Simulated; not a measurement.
# Simulated STM of Rh(111)-(2x1)-Si surface alloy, part 3 of 3

What would an STM show on Rh(111)-(2x1)-Si surface alloy at several biases?

Plane-wave DFT, PBE, built-in PAW (the session's first sound run).

So far, work function, upper face (eV): step 2 (relaxing the slab) 4.86; step 3 (images and spectra) 4.87.

## 4. Varying the input

Level of this step: plane-wave DFT, PBE, built-in PAW; Tersoff-Hamann images.

A run with a changed input: it repeats the earlier run that gave the images with kpoints.mp_grid.grid from [12, 24, 1] to [4, 7, 1]; its output block differs too.

File input.yaml:

```yaml
crystal:
  lattice:
    - [5.3740115369, 0.0, 0.0]
    - [1.3435028843, 2.3270152556, 0.0]
    - [0.0, 0.0, 23.8817930688]
  atoms:
    - { symbol: Rh, position: [0.0, 0.0, 0.3559196739] }
    - { symbol: Rh, position: [0.5, 0.0, 0.3559196739] }
    - { symbol: Rh, position: [0.16666667, 0.33333333, 0.4477859343] }
    - { symbol: Rh, position: [0.66666667, 0.33333333, 0.4477859343] }
    - { symbol: Rh, position: [0.3357367561, 0.6642632439, 0.5421123908] }
    - { symbol: Rh, position: [0.8349602682, 0.6650397318, 0.5407233405] }
    - { symbol: Rh, position: [0.0051953879, -0.0051953879, 0.6338109276] }
    - { symbol: Si, position: [0.4970275216, 0.0029724784, 0.6257160182] }
kpoints:
  mp_grid: { grid: [4, 7, 1] }
hamiltonian:
  xc: pbe
scf:
  occupations: { method: fermi_dirac, width: 0.05 }
  convergence: { dr2_threshold: 1.0e-09 }
  n_extra_bands: 18
efield:
  axis: 3
  dipole_correction: true
  ramp_position: 0.97
  ramp_width: 0.06
output:
  band_densities: [{ e_range: [-0.4, 0] }, { e_range: [0, 0.4] }]
  write_potential: true
  write_density: true
  volumetric_format: npy
```

The run is started by

```
> dft run input.yaml --threads 2 --pin off --max-ram 3072MiB --backend cpu --events-out ev --progress --plain --runs-dir out
```

Numbers of over 12 decimals in the logs are rounded to 6 here.

The log of the run:

```text
Warning: crystal.symmetry: narrowed to the stabiliser of the k-point mesh — unitary ops 2 → 1; excluded 1 operation that carries a point of the 4×7×1 mesh (shift [0, 0, 0]) off the mesh (the run samples exactly the mesh kpoints.mp_grid names, as under crystal.symmetry.detect: false, and its converged state has the mesh's symmetry, not the crystal's; ε∞, the Born charges and the force constants of a linear response (`dielectric:` by the response, `phonons.method: dfpt`) are averaged over those of the crystal's operations that the state keeps within a tolerance, where `mesh_tensors`, `unaveraged_element` or `gamma_mean_max_change_ev_ang2` stands beside them; [rest of the remark cut]
[...]
Crystal: 8 atoms, lattice volume = 298.652 Å³
Basis set: ecut = 420 eV, 5837 PW (Γ)
Bands: 80, of which v1, the nominal top of the filled ones, is band 62 counted from 1 (61 counted from 0)
Symmetry: 1 space group operations
k-points: 15 of 28 (time reversal used)
[...]
SCF iter   1: F=—  HF=-45454.653618 eV  |F-HF|=—  |Δ(HF+E_count)|=         —  Δρ=1.07e-2  dr2=3.79e0  ethr=1.77e-3  p=0.047 e·Å  D=2.83e-2 V/Å  ΔV_dip=-0.68 eV  dr2_dipole=1.64e0  V_vac-E_F(+/−)=4.34/5.02 eV  ⟨swp⟩=8.7  Hψ=5928  notcnv=0  defer=60
[...]
SCF iter  12: F=-45454.591803 eV  HF=-45454.591803 eV  |F-HF|=3.06e-10  |Δ(HF+E_count)|=  4.51e-10  Δρ=2.12e-7  dr2=2.11e-10  ethr=1.00e-12  p=0.016 e·Å  D=9.71e-3 V/Å  ΔV_dip=-0.23 eV  dr2_dipole=3.17e-12  V_vac-E_F(+/−)=4.88/5.11 eV  ⟨swp⟩=2.7  Hψ=2315  notcnv=0
SCF 1 converged in 12 iterations: F = -45454.591803 eV  dr2 = 2.11e-10
[...]
SCF converged after 12 iterations
Free energy (F): -45454.591803 eV
[...]
Internal energy: -45454.507527 eV  (E = F + TS)
E sigma→0 (E₀):  -45454.549665 eV
Entropy (-TS):   -0.084276 eV (-10.534 meV/atom)
Fermi energy:    4.587362 eV
Dipole field:    D = 0.009712 V/Å  (p = 0.016029 e·Å, saw-weighted, corrected)
Work function:   Φ+ = 4.8782 eV   Φ− = 5.1101 eV
[...]
--- Band table (eV; the first three rows and the last of 15) ---
  k-point 0: bands = [... 58 lower, 4.1785, 4.2281, 4.3930, 4.8032, 4.8750, 4.9941, 5.0884, 5.1941, ... 14 higher]
  k-point 1: bands = [... 58 lower, 3.7294, 3.9740, 4.1843, 4.2982, 4.4043, 4.5871, 4.9076, 5.1037, ... 14 higher]
  k-point 2: bands = [... 58 lower, 3.8031, 3.9312, 4.0922, 4.2932, 4.4594, 4.8842, 5.0265, 5.2252, ... 14 higher]
  k-point 14: bands = [... 58 lower, 4.2949, 4.5804, 4.8223, 4.8907, 5.0568, 5.1311, 6.0545, 6.2596, ... 14 higher]
--- Band densities, each state counted as filled ---
  window                                       electrons  max residual (eV)  cut levels
  e_range: [-0.4, 0]                            4.000000             5.6e-6           0
  e_range: [0, 0.4]                             4.857143             4.4e-5           0
```

It took 22 s on 2 threads of Arm Neoverse V2, shared host; peak memory 0.74 GiB.

```
                                      quantity  this run  earlier run  difference
                work function, upper face (eV)     4.878        4.871      0.0072
                work function, lower face (eV)     5.110        5.170      -0.060
                 dipole along the normal (e·Å)   0.01603      0.02070     -0.0047
                decay constant at -0.4 V (Å⁻¹)     1.176        1.186      -0.010
corrugation at -0.4 V, setpoint from 2.5 Å (Å)    0.6253       0.6816      -0.056
                decay constant at +0.4 V (Å⁻¹)     1.221        1.174       0.047
corrugation at +0.4 V, setpoint from 2.5 Å (Å)    0.5345       0.4856       0.049
```

What moves beyond 0.01 in its unit (for the dipole 0.5 % and 5e-5 e·Å, for corrugations under 0.1 Å a tenth of their size): dipole along the normal (-0.00467 e·Å), work function, lower face (-0.0604 eV), corrugation at -0.4 V, setpoint from 2.5 Å (-0.0562 Å), corrugation at +0.4 V, setpoint from 2.5 Å (+0.0489 Å) and decay constant at +0.4 V (+0.0469 Å⁻¹), among others.

The change shows in the results, which are not taken further.

## 5. A changed input

This step: plane-wave DFT, PBE, built-in PAW; Tersoff-Hamann images, but for the change named below.

Another changed input: it repeats the earlier run that gave the images with accuracy to low and hamiltonian.xc from pbe to r2scan; its output block differs too.

input.yaml: that of step 4 with these lines changed.

```diff
@@ -15,5 +15,5 @@
 kpoints:
-  mp_grid: { grid: [4, 7, 1] }
+  mp_grid: { grid: [12, 24, 1] }
 hamiltonian:
-  xc: pbe
+  xc: r2scan
 scf:
@@ -32 +32,2 @@
   volumetric_format: npy
+accuracy: low
```

The log of the run:

```text
settings of this run that can trade accuracy for cost: accuracy: low. Do not mix this run's numbers with those of runs without the same settings; the input reference describes each key
[...]
Crystal: 8 atoms, lattice volume = 298.652 Å³
Basis set: ecut = 500 eV, 7539 PW (Γ), exchange–correlation on 120×60×540 points (27 copies of the dense FFT grid, shifted against one another)
Bands: 80, of which v1, the nominal top of the filled ones, is band 62 counted from 1 (61 counted from 0)
Symmetry: 2 space group operations
[...]
k-points: 85 of 288 (time reversal used)
[...]
SCF iter   1: F=—  HF=-45544.083672 eV  |F-HF|=—  |Δ(HF+E_count)|=         —  Δρ=1.26e-2  dr2=4.00e0  dr2_τ=9.80e-2  ethr=1.77e-3  p=0.047 e·Å  D=2.83e-2 V/Å  ΔV_dip=-0.68 eV  dr2_dipole=1.68e0  V_vac-E_F(+/−)=4.57/5.24 eV  ⟨swp⟩=8.5  Hψ=32825  notcnv=0  defer=304
[...]
SCF iter  17: F=-45544.118715 eV  HF=-45544.118715 eV  |F-HF|=3.06e-10  |Δ(HF+E_count)|=  2.26e-10  Δρ=1.78e-7  dr2=3.61e-10  dr2_τ=7.61e-12  ethr=1.00e-12  p=0.018 e·Å  D=1.08e-2 V/Å  ΔV_dip=-0.26 eV  dr2_dipole=1.44e-11  V_vac-E_F(+/−)=4.91/5.17 eV  ⟨swp⟩=4.7  Hψ=17042  notcnv=0
SCF 1 converged in 17 iterations: F = -45544.118715 eV  dr2 = 3.61e-10
[...]
SCF converged after 17 iterations
an eigenvalue changed by more than its tolerance at an iteration that met the thresholds in force, so the SCF went on 2 times, its first undamped step at iteration 13: the last check found none over its tolerance
Free energy (F): -45544.118715 eV
[...]
Internal energy: -45544.032947 eV  (E = F + TS)
E sigma→0 (E₀):  -45544.075831 eV
Entropy (-TS):   -0.085768 eV (-10.721 meV/atom)
Fermi energy:    4.490531 eV
Dipole field:    D = 0.010842 V/Å  (p = 0.017894 e·Å, saw-weighted, corrected)
Work function:   Φ+ = 4.9078 eV   Φ− = 5.1668 eV
[...]
--- Band table (eV; the first three rows and the last of 85) ---
  k-point 0: bands = [... 58 lower, 4.0246, 4.1323, 4.2676, 4.6900, 4.7864, 4.9071, 5.0798, 5.1545, ... 14 higher]
  k-point 1: bands = [... 58 lower, 4.0051, 4.0761, 4.3182, 4.4624, 4.7271, 4.8334, 4.8695, 5.1869, ... 14 higher]
  k-point 2: bands = [... 58 lower, 3.8781, 4.0960, 4.1822, 4.3681, 4.4687, 4.7941, 4.8401, 4.9134, ... 14 higher]
  k-point 84: bands = [... 58 lower, 4.1218, 4.5201, 4.9032, 4.9270, 5.1751, 5.2668, 6.2426, 7.4996, ... 14 higher]
--- Band densities, each state counted as filled ---
  window                                       electrons  max residual (eV)  cut levels
  e_range: [-0.4, 0]                            4.125000             2.6e-6           0
  e_range: [0, 0.4]                             4.784722             8.6e-6           0
[...]
```

Elapsed: 5.9 min, on 2 threads; peak memory 2.7 GiB.

```
                                      quantity  this run  earlier run  difference
                work function, upper face (eV)     4.908        4.871       0.037
                work function, lower face (eV)     5.167        5.170     -0.0037
                 dipole along the normal (e·Å)   0.01789      0.02070     -0.0028
                decay constant at -0.4 V (Å⁻¹)     1.218        1.186       0.031
corrugation at -0.4 V, setpoint from 2.5 Å (Å)    0.6414       0.6816      -0.040
                decay constant at +0.4 V (Å⁻¹)     1.201        1.174       0.026
corrugation at +0.4 V, setpoint from 2.5 Å (Å)    0.4539       0.4856      -0.032
```

What moves beyond 0.01 in its unit (for the dipole 0.5 % and 5e-5 e·Å, for corrugations under 0.1 Å a tenth of their size): dipole along the normal (-0.0028 e·Å), corrugation at -0.4 V, setpoint from 2.5 Å (-0.0401 Å), work function, upper face (+0.0368 eV), corrugation at +0.4 V, setpoint from 2.5 Å (-0.0317 Å) and decay constant at -0.4 V (+0.0311 Å⁻¹), among others.

The change shows in the results, which are not taken further.

## 6. What came out

* work function: 4.87 eV
* filled states, sample bias -0.05 V, setpoint the mean density at 2.5 Å: corrugation 0.61 Å, highest over Rh
* filled states, sample bias -0.05 V, setpoint the mean density at 4 Å: corrugation 0.33 Å, highest over Rh
* filled states, sample bias -0.4 V, setpoint the mean density at 2.5 Å: corrugation 0.68 Å, highest over Rh
* filled states, sample bias -0.4 V, setpoint the mean density at 4 Å: corrugation 0.35 Å, highest over Rh
* filled states, sample bias -1.2 V, setpoint the mean density at 2.5 Å: corrugation 0.52 Å, highest over Rh
* filled states, sample bias -1.2 V, setpoint the mean density at 4 Å: corrugation 0.29 Å, highest over Rh
* empty states, sample bias +0.05 V, setpoint the mean density at 2.5 Å: corrugation 0.56 Å, highest over Rh
* empty states, sample bias +0.05 V, setpoint the mean density at 4 Å: corrugation 0.30 Å, highest over Rh
* empty states, sample bias +0.4 V, setpoint the mean density at 2.5 Å: corrugation 0.49 Å, highest over Rh
* empty states, sample bias +0.4 V, setpoint the mean density at 4 Å: corrugation 0.29 Å, highest over Rh
* empty states, sample bias +1.2 V, setpoint the mean density at 2.5 Å: corrugation 0.58 Å, highest over Rh
* empty states, sample bias +1.2 V, setpoint the mean density at 4 Å: corrugation 0.39 Å, highest over Rh

**Reading.** The bright spots lie over Rh in the filled states and over Rh in the empty states, with corrugations from 0.29 to 0.68 Å. Between 3 and 5 Å the density falls as exp(−2κz) with κ from 1.12 to 1.22 Å⁻¹, so the current drops by a factor of 9.4 to 11 per ångström. Windows of 0.1 eV or less hold few states of the mesh, so their images are sensitive to sampling. The Tersoff-Hamann model takes an s-wave tip and leaves out forces between tip and sample. Images nearer than 3 Å are at the edge of what it can describe. The in-plane cell was held at the value typed in, not relaxed. Spin-orbit coupling is left out, which matters for the bands of elements this heavy.

[Logs are printed without paths, hosts, clocks, repeated set-up lines and the standing remarks that a program may print on its own settings, such as how far it seeks lower states.]

[Hosts, paths, dates, database ids (printed as entryN), source tags and the programs' standing remarks are cut or masked in the printed files.]
